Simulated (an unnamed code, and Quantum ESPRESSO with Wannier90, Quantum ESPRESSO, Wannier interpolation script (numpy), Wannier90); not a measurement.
**Do two codes agree on the Hall response of free-standing square Cr monolayer, spacing 3.072 A?**

Aim: run one cell of free-standing square Cr monolayer, spacing 3.072 A through two programs and see how far the Hall conductivities agree.

Program: unnamed code, and Quantum ESPRESSO with Wannier90. Level of theory: PBE, plane waves, spinors with spin–orbit coupling; Wannier interpolation. Results are calculated unless marked as measured.

### Step 1. Set-up

The cell holds 1 atom: 1 Cr. Cell: a = 3.072 Å, b = 3.072 Å, c = 14.000 Å, α = 90.0°, β = 90.0°, γ = 90.0°. model lattice. Vacuum lies along c.

Structure file:

```cif
data_structure
_symmetry_space_group_name_H-M 'P 1'
_symmetry_Int_Tables_number 1
_cell_length_a 3.0720
_cell_length_b 3.0720
_cell_length_c 14.0000
_cell_angle_alpha 90.000
_cell_angle_beta 90.000
_cell_angle_gamma 90.000
_cell_volume 132.12
loop_
_atom_site_label
_atom_site_type_symbol
_atom_site_fract_x
_atom_site_fract_y
_atom_site_fract_z
_atom_site_occupancy
Cr1 Cr 0.00000 0.00000 0.50000 1
```

 

### Step 2. SCF on spinors, the unnamed code

Without spin–orbit coupling the anomalous Hall conductivity of a collinear magnet vanishes, so the run uses two-component states. It also sets the energy scale for the windows of the Wannier step. With the coupling on, the direction of the moments lowers the symmetry and decides which components may be finite. A path through the zone is solved too, as a test for the model.

Starting order: parallel moments, majority spin along (0.00, 0.00, 1.00).

The input, input.yaml:

```yaml
crystal:
  lattice:
    - [3.072, 0.0, 0.0]
    - [0.0, 3.072, 0.0]
    - [0.0, 0.0, 14.0]
  atoms:
    - { symbol: Cr, position: [0.0, 0.0, 0.5], spin: 2.5, spin_axis: [0.0, 0.0, 1.0] }
kpoints:
  mp_grid: { grid: [7, 7, 1] }
  band_path:
    path: [[0.0, 0.0, 0.0], [0.0, 0.5, 0.0], [0.5, 0.5, 0.0], [0.0, 0.0, 0.0]]
    npoints: 15
scf:
  occupations: { method: fermi_dirac, width: 0.05 }
  n_extra_bands: 14
  max_iter: 120
hamiltonian:
  xc: pbe
  pseudopotentials: { kind: nc_fr }
magnetization:
  noncollinear: true
  spin_orbit: true
basis:
  ecutwfc: 1020.0
  xc_grid: 2
output:
  write_bands: true
  eigenvalues: true
checkpoint:
  write: ck
```

The run is started by

```console
$ dft run input.yaml --threads 2 --pin off --max-ram 6144MiB --backend cpu --events-out ev --progress --plain --runs-dir out
```

Numbers of over 12 decimals in the logs are rounded to 6 here.

The log of the run:

```text
Warning: basis.ecutwfc = 1020 eV is below the records' recommended 1278.935154 eV, and the density's cutoff is lower with it unless basis.ecutrho_ratio is high enough to keep the records' density cutoff: compare with a run at a higher cutoff
scf.n_extra_bands = 14 over 14 filled bands (N_el = 14.0): the run solves 28 bands
Engine: dft, aarch64-unknown-linux-gnu
Pseudopotentials: kind: nc_fr
[...]
k-point 0: bands = [... 10 lower, -3.5193, -2.7682, -2.0090, -1.9725, -1.7508, -1.2598, -0.0330, 0.0343, ... 10 higher]
  k-point 1: bands = [... 10 lower, -3.3962, -2.6913, -2.3798, -1.9744, -1.8678, -0.6640, 0.1128, 0.1397, ... 10 higher]
  k-point 2: bands = [... 10 lower, -2.8336, -2.7428, -2.5005, -2.1132, -1.9377, 0.3163, 0.3337, 0.4797, ... 10 higher]
  k-point 9: bands = [... 10 lower, -2.7427, -2.1260, -1.4893, -0.6000, 0.6940, 1.0312, 1.1407, 1.8930, ... 10 higher]
[key lines of the parts left out:]
SCF converged after 13 iterations
Magnetization: |M| = 5.0671 μB,  M = (+0.0000, -0.0000, +5.0671) μB
Free energy (F): -2418.915305 eV
Fermi energy:    -1.544959 eV
```

Run time: 96 s. Hardware: 2 threads of Arm Neoverse N1, shared host; peak memory 0.98 GiB.

Read from the output:

* Fermi energy: -1.545 eV
* magnetization: 5.067 μB

The run ends ferromagnetic, in the typed pattern.

The cutoff lies under the one recommended for these potentials, to save time; total energies need not be converged at it.

### Step 3. Wannier functions

Hall sums need up to millions of k-points, far too many to solve directly. Wannier functions carry the Hamiltonian from a coarse mesh to any point. States in the frozen window are kept exactly on the mesh, and the wide outer window gives the s and p orbitals states to project on.

Trial orbitals: Cr 4s, Cr 4p and Cr 3d (18 spinor functions). The windows are counted from the Fermi energy of the run before: outer to 38.0 eV above it, frozen to 3.0 eV.

input.yaml, the sections that differ from step 2:

```yaml
kpoints:
  mp_grid: { grid: [7, 7, 1] }
checkpoint:
  read: ck
  post_process_only: true
output:
  wannier:
    kmesh: [5, 5, 1]
    projections:
      - { species: Cr, l: s, shell: 4 }
      - { species: Cr, l: p, shell: 4 }
      - { species: Cr, l: d, shell: 3 }
    seedname: w
    disentanglement: { window: [-5.98, 36.46], frozen_window: [-5.98, 1.46] }
# crystal, scf, hamiltonian, magnetization, basis: as in step 2
```

The log of the run:

```text
[...]
Cr: the file doesn't list 4p, so it is added from the neutral free atom
[...]
Crystal: 1 atoms, lattice volume = 132.121 Å³
Basis set: ecut = 1020 eV, 9697 PW (Γ), exchange–correlation on 64×64×300 points (8 copies of the dense FFT grid, shifted against one another)
Bands: 28, of which v1, the nominal top of the filled ones, is band 14 counted from 1 (13 counted from 0)
[...]
--- Band table (eV; the first three rows and the last of 10) ---
  k-point 0: bands = [... 10 lower, -3.5193, -2.7682, -2.0090, -1.9725, -1.7508, -1.2598, -0.0330, 0.0343, ... 10 higher]
  k-point 1: bands = [... 10 lower, -3.3962, -2.6913, -2.3798, -1.9744, -1.8678, -0.6640, 0.1128, 0.1397, ... 10 higher]
  k-point 2: bands = [... 10 lower, -2.8336, -2.7428, -2.5005, -2.1132, -1.9377, 0.3163, 0.3337, 0.4797, ... 10 higher]
  k-point 9: bands = [... 10 lower, -2.7427, -2.1260, -1.4893, -0.6000, 0.6940, 1.0312, 1.1407, 1.8930, ... 10 higher]
[key lines of the parts left out:]
Magnetization: |M| = 5.0671 μB,  M = (-0.0000, -0.0000, +5.0671) μB
Free energy (F): -2418.915305 eV
Fermi energy:    -1.544959 eV
```

It took 12 min on 2 threads; peak memory 2.6 GiB; 24 min of CPU time.

The run warns that some states missed the solver's threshold; the test on the path below shows whether that reached the model.

The run wrote the overlaps, projections and energies for the next step.

### Step 4. Berry-phase sums

Now the model is summed over the zone. Several meshes show the convergence; the finer ones use the symmetry of the state to skip equivalent points.

A script picks the subspace from the projections, lowers the spread by a short descent, and takes spin and orbital operators from the orthonormalised projections. Pairs of states closer than 0.02 eV are damped in the spin and orbital sums (the key broadening serves the optics alone). Meshes are rounded to multiples of the Wannier mesh, and the results are averaged over the point group, which imposes its zeros and equalities. The tops of the windows are set anew from the energies on the Wannier mesh. The cell holds 14.0 Å along the normal, vacuum included. Logs give S/cm of that cell; tables and results give the sheet's conductance, and components with a current or field along the normal have no meaning. The axis is that of the majority spin, which the programs print as a positive magnetization.

The input, berry.in:

```
seed = w
model = projections
fermi_energy = -1.54496
temperature = 300
threads = 2
electrons = 6
moments = -0.000 -0.000 3.878
meshes = 55 55 1  115 115 1  170 170 1
reduce_mesh = true
outer_window = -5.98 36.28
frozen_window = -5.98 1.46
subspace_iterations = 15
spread_steps = 150
start = atomic
broadening = 0.1
plane = -0.5 -0.5 -0.0  1 0 0  0 1 0
plane_points = 61
node_window = 0.2
node_mesh = 14
tight_binding_limit = true
bands_file = bands.tsv
path = 0 0 0  0 0.5 0  0.5 0.5 0  0 0 0
check_window = 1.5
```

The run is started by

```console
$ python berry.py berry.in
```

The log of the run:

```text
Wannier interpolation of Berry-phase quantities

 bands 171, functions 18, k-points 25 (5 5 1), neighbours 6
 states in the outer window: 127 to 162; frozen: 9 to 11
 subspace: Omega_I = 16.8640 A^2 after 15 iterations; least singular value of the projections 1.17e-01; spread descent 150 steps; share on the trial orbitals 0.9493
 total spread 21.8823 A^2
   n      centre (A)                     spread (A^2)
   1    0.0087   -0.0039    6.0736     1.8587
   2   -0.5517    0.5542    6.9460     1.1814
   3    0.0049   -0.0008    7.9282     1.8627
   4    0.0061    0.0005    8.0891     1.7195
   5   -0.4894   -0.4749    6.9978     1.1758
   6    0.5532    0.5502    6.9355     1.1808
[...]
sums are averaged over 16 operations of the point group (8 with time reversal)
 Fermi level of the model for 6 electrons at 300 K: -1.7047 eV (-160 meV from the typed one)

 bands on the path within 1.5 eV of the Fermi level: miss against the run's own, r.m.s. 34.1 meV, largest 239 meV (513 levels)
 model ready after 9 s

 anomalous Hall conductivity at the Fermi level (S/cm)
   mesh            T = 0: yz          zx          xy    |  T: yz          zx          xy       seconds   points summed
   55   55    1          0.0         0.0       -22.9  |         0.0         0.0       -23.0       1.6      3025
  115  115    1          0.0         0.0       -23.0  |         0.0         0.0       -23.0       1.1      1950
  170  170    1          0.0         0.0       -22.7  |         0.0         0.0       -23.0       2.2      4275
 mesh 55 55 1: spin Hall z:xy x:yz y:zx      11.3       0.5       0.9; orbital     -29.5      15.9     -85.6; Nernst   0.000   0.000  -0.033
 mesh 115 115 1: spin Hall z:xy x:yz y:zx      11.3       0.5       0.9; orbital     -29.4      15.9     -85.5; Nernst   0.000   0.000  -0.034
 mesh 170 170 1: spin Hall z:xy x:yz y:zx      11.3       0.5       0.9; orbital     -29.3      15.9     -85.5; Nernst   0.000   0.000  -0.034
 without the off-diagonal position elements, mesh 115 115 1, at T:         0.0         0.0       -24.0
 largest part removed by the averaging on the shifted mesh 55 55 1 (noise of model and mesh): ahc 0, shc 0, ohc 1

 at the Fermi level, T = 300 K: states below 6.000, density of states 0.723 /eV a cell
 anomalous Nernst conductivity yz zx xy (A/(m K)):     0.000     0.000    -0.034
 plasma energies xx yy zz (eV):    3.160    3.160    0.000
 spin moment of the model (muB):    0.000    0.000    5.040
 orbital moment about the atoms (muB):   0.0000   0.0000  -0.0173
 spin Hall conductivity ((hbar/e) S/cm); rows current, columns field
   x         0.0        0.0        0.0
             0.0        0.0        0.5
             0.0       -0.9        0.0
   y         0.0        0.0       -0.5
             0.0        0.0        0.0
             0.9        0.0        0.0
   z         0.0       11.3        0.0
           -11.3        0.0        0.0
             0.0        0.0        0.0
 orbital (atom-centred) Hall conductivity ((hbar/e) S/cm); rows current, columns field
   x         0.0        0.0        0.0
             0.0        0.0       15.9
             0.0       85.5        0.0
   y         0.0        0.0      -15.9
             0.0        0.0        0.0
           -85.5        0.0        0.0
   z         0.0      -29.3        0.0
            29.3        0.0        0.0
             0.0        0.0        0.0
[...]
curvature map on 61 x 61 points: largest |Omega| x y z (A^2)        0.0        0.0        2.6

 touching points of neighbouring bands within 0.2 eV: 0 found (1 s; the search isn't exhaustive)
    k (fractional)              lower band  E-EF (eV)  Chern number

 done after 16 s
```

The job ended after 17 s (2 threads; peak memory 0.37 GiB; 22 s of CPU time).

Counting electrons on the dense mesh moves the Fermi energy by -160 meV from the typed one; the mesh and smearing of the self-consistent run and the miss of the model all enter. All sums of the script use the moved value.

The model follows the run's bands within 1.5 eV of the Fermi energy to 34 meV r.m.s. and 239 meV at worst, inside the 50 and 400 meV that were set as limits.

On the meshes from coarse to fine the Hall conductance at 300 K reads -0.083, -0.083 and -0.083 e²/h. The value is small.

On the meshes from coarse to fine the spin Hall component z:xy at 300 K reads 0.041, 0.041 and 0.041 (hbar/e) e²/h. The value is small.

T = 300 K, mesh [170, 170, 1]. Anomalous Hall conductivity, xy against shift of the Fermi energy, zero at the neutral filling:

```tsv
shift of the Fermi energy (eV)	anomalous Hall conductivity, xy (e²/h)
-1.50	0.293
-1.40	0.908
-1.35	1.41
-1.25	0.632
-1.20	0.365
-1.10	0.536
-1.00	0.404
-0.95	0.215
-0.85	0.05
-0.75	0.021
-0.70	0.074
-0.60	-0.512
-0.55	-0.901
-0.45	-0.607
-0.35	-0.683
-0.30	-0.648
-0.20	-0.193
-0.10	-0.104
-0.05	-0.092
0.00	-0.083
0.05	-0.076
0.10	-0.069
0.20	-0.059
0.30	-0.05
0.35	-0.046
0.45	-0.042
0.55	-0.04
0.60	-0.04
0.70	-0.038
0.75	-0.038
0.85	-0.036
0.95	-0.036
1.00	-0.037
1.10	-0.039
1.20	-0.043
1.25	-0.051
1.35	-0.171
1.40	-0.277
1.50	-0.073
```

T = 300 K, mesh [170, 170, 1]. Table of spin Hall conductivity, z:xy by shift of the Fermi energy, zero at the neutral filling:

shift of the Fermi energy (eV), spin Hall conductivity, z:xy ((hbar/e) e²/h) and a bar from the least value:
```
    -1.50     -0.145 ############
    -1.40     -0.438 ###
    -1.30     -0.554 
    -1.20     -0.176 ###########
    -1.10     -0.232 #########
    -1.00     -0.172 ###########
    -0.90     -0.050 ##############
    -0.80     -0.007 ################
    -0.65      0.040 #################
    -0.55      0.498 ##############################
    -0.45      0.272 ########################
    -0.35      0.285 ########################
    -0.25      0.128 ###################
    -0.15      0.055 #################
    -0.05      0.045 #################
     0.00      0.041 #################
     0.05      0.037 #################
     0.15      0.031 #################
     0.25      0.026 #################
     0.35      0.021 ################
     0.45      0.019 ################
     0.55      0.017 ################
     0.65      0.016 ################
     0.80      0.013 ################
     0.90      0.011 ################
     1.00      0.009 ################
     1.10      0.006 ################
     1.20      0.002 ################
     1.30     -0.011 ###############
     1.40     -0.063 ##############
     1.50     -0.014 ###############
```

### Step 5. Self-consistent run, Quantum ESPRESSO

The second program starts from the same cell and the same pattern of moments (typed as fractions of the valence charge, somewhat larger).

Starting order: parallel moments, majority spin along (0.00, 0.00, 1.00).

The input, scf.in:

```
&control
  calculation = 'scf', prefix = 'w', outdir = './tmp', pseudo_dir = './pseudo'
/
&system
  ibrav = 0, nat = 1, ntyp = 1
  ecutwfc = 80
  occupations = 'smearing', smearing = 'mv', degauss = 0.009996
  nbnd = 29
  noncolin = .true., lspinorb = .true.
  starting_magnetization(1) = 0.268, angle1(1) = 0.0000, angle2(1) = 0.0000
/
&electrons
  conv_thr = 1e-09, mixing_beta = 0.4, mixing_mode = 'local-TF', electron_maxstep = 100
/
CELL_PARAMETERS angstrom
 3.07200000 0.00000000 0.00000000
 0.00000000 3.07200000 0.00000000
 0.00000000 0.00000000 14.00000000
ATOMIC_SPECIES
 Cr 1.0 Cr.upf
ATOMIC_POSITIONS crystal
 Cr 0.00000000 0.00000000 0.50000000
K_POINTS automatic
 7 7 1 0 0 0
```

The run is started by

```console
$ OMP_NUM_THREADS=1 mpirun -n 2 pw.x -nk 2 -in scf.in > scf.out
```

The log of the run:

```text
[excerpt: banner, timings and solver notes left out]
Program PWSCF v.7.5 starts
     bravais-lattice index     =            0
     lattice parameter (alat)  =       5.8052  a.u.
     unit-cell volume          =     891.5938 (a.u.)^3
     number of atoms/cell      =            1
     number of atomic types    =            1
     number of electrons       =        14.00
     number of Kohn-Sham states=           29
[...]
Called by *egterg:
     Called by h_psi:
     General routines
     Parallel routines
=------------------------------------------------------------------------------=
   JOB DONE.
=------------------------------------------------------------------------------=
=------------------------------------------------------------------------------=
   JOB DONE.
=------------------------------------------------------------------------------=
[key lines of the parts left out:]
total magnetization       =    -0.00     0.00     5.07 Bohr mag/cell
!    total energy              =    -177.78952730 Ry
the Fermi energy is    -1.5233 ev
convergence has been achieved in  14 iterations
```

Numbers from this step:

| Quantity | Value |
| --- | --- |
| Fermi energy | -1.523 eV |
| magnetization | 0, 0, 5.07 μB |
| absolute magnetization | 5.07 μB |

The run ends ferromagnetic, in the typed pattern.

### Step 6. Non-self-consistent run

This interface needs every point of a uniform mesh, without symmetry, and many empty states for the outer window.

The input, nscf.in:

```
&control
  calculation = 'nscf', prefix = 'w', outdir = './tmp', pseudo_dir = './pseudo', verbosity = 'low'
/
&system
  ibrav = 0, nat = 1, ntyp = 1
  ecutwfc = 80
  occupations = 'smearing', smearing = 'mv', degauss = 0.009996
  nbnd = 89
  noncolin = .true., lspinorb = .true.
  starting_magnetization(1) = 0.268, angle1(1) = 0.0000, angle2(1) = 0.0000
  nosym = .true., noinv = .true.
/
&electrons
  conv_thr = 1e-09, mixing_beta = 0.4, mixing_mode = 'local-TF', electron_maxstep = 100, diago_full_acc = .true.
/
CELL_PARAMETERS angstrom
 3.07200000 0.00000000 0.00000000
 0.00000000 3.07200000 0.00000000
 0.00000000 0.00000000 14.00000000
ATOMIC_SPECIES
 Cr 1.0 Cr.upf
ATOMIC_POSITIONS crystal
 Cr 0.00000000 0.00000000 0.50000000
K_POINTS crystal
25
 0.0000000000 0.0000000000 0.0000000000 0.04000000
 0.0000000000 0.2000000000 0.0000000000 0.04000000
 0.0000000000 0.4000000000 0.0000000000 0.04000000
 ... (the rest of the uniform mesh)
```

The run is started by

```console
$ OMP_NUM_THREADS=1 mpirun -n 2 pw.x -nk 2 -in nscf.in > nscf.out
```

The log of the run:

```text
[excerpt: banner, timings and solver notes left out]
[banner, memory and clock lines left out]
     bravais-lattice index     =            0
     lattice parameter (alat)  =       5.8052  a.u.
     unit-cell volume          =     891.5938 (a.u.)^3
     number of atoms/cell      =            1
     number of atomic types    =            1
     number of electrons       =        14.00
     number of Kohn-Sham states=           89
     kinetic-energy cutoff     =      80.0000  Ry
     charge density cutoff     =     320.0000  Ry
[...]
15.8235  17.2056  17.3293  17.4003  17.4682  17.6491  17.7848  17.8570
    17.8867  18.2953  18.4348  19.0951  19.7263  19.7281  20.1825  20.1909
    20.4824  20.5877  20.9348  21.7110  21.9362  22.0401  22.1940  22.4638
    22.5608  22.6973  22.7611  22.8106  22.8860  23.0065  23.1982  23.3217
    23.4797
     the Fermi energy is    -1.5499 ev
     (compare with:    -1.5233 eV, computed in scf)
     XML data file, pseudopotentials, collected wavefunctions
```

### Step 7. The interface to Wannier90

Overlaps between neighbouring points give spreads and the position operator; the spin matrices serve the spin current.

The input, pw2wan.in:

```
&inputpp
  outdir = './tmp', prefix = 'w', seedname = 'w'
  write_mmn = .true., write_amn = .true., write_spn = .true., spn_formatted = .true.
/
```

The run is started by

```console
$ OMP_NUM_THREADS=1 mpirun -n 2 pw2wannier90.x -in pw2wan.in > pw2wannier90.out
```

The log of the run:

```text
[excerpt: banner, timings and solver notes left out]
[banner, memory and clock lines left out]
     Reading nscf_save data
     ./tmp/w.save/
     IMPORTANT: XC functional enforced from input :
     Exchange-correlation= PBE
                           (   1   4   3   4   0   0   0)
     Any further DFT definition will be discarded
     Please, verify this is what you really want
     Reading collected, re-writing distributed wavefunctions
      Spin CASE ( non-collinear )
  Wannier mode is: standalone
  -----------------
  *** Reading nnkp
  -----------------
[...]
0.000000    0.000000    2.278646  1  1  1    1.000000
[... cut ...]
  *** Compute  A projections
  Number of local k points =       25
  AMN calculated
  ---------------
  *** Compute  M
  ---------------
  Number of local k points =       25
  MMN calculated
  ------------------
  *** Compute  Spin
  ------------------
  Number of local k points =       25
  SPIN calculated
  *** Orbital terms are not computed
  *** SHC terms are not computed
  ----------------
  *** Write bands
  ----------------
  *** Plot info is not printed
  *** Parity info is not printed
  ------------
  *** Stop pp
  ------------
     Internal routines:
     Internal routines:
```

(Continued in part 2 of 2.)

[Logs and program files are shortened in this print: banners, set-up blocks, solver, clock and traceback lines can be left out without a mark of their own.]

[Logs are printed without paths, hosts, clocks, repeated set-up lines and the standing remarks that a program may print on its own settings, such as how far it seeks lower states.]

[Hosts, paths, dates, database ids (printed as entryN), source tags and the programs' standing remarks are cut or masked in the printed files.]

[Where a cell is said to come from a database of computed structures, the database is the Materials Project.]

[Lattice constants of own cells that a recipe calls measured were typed without a cited source.]
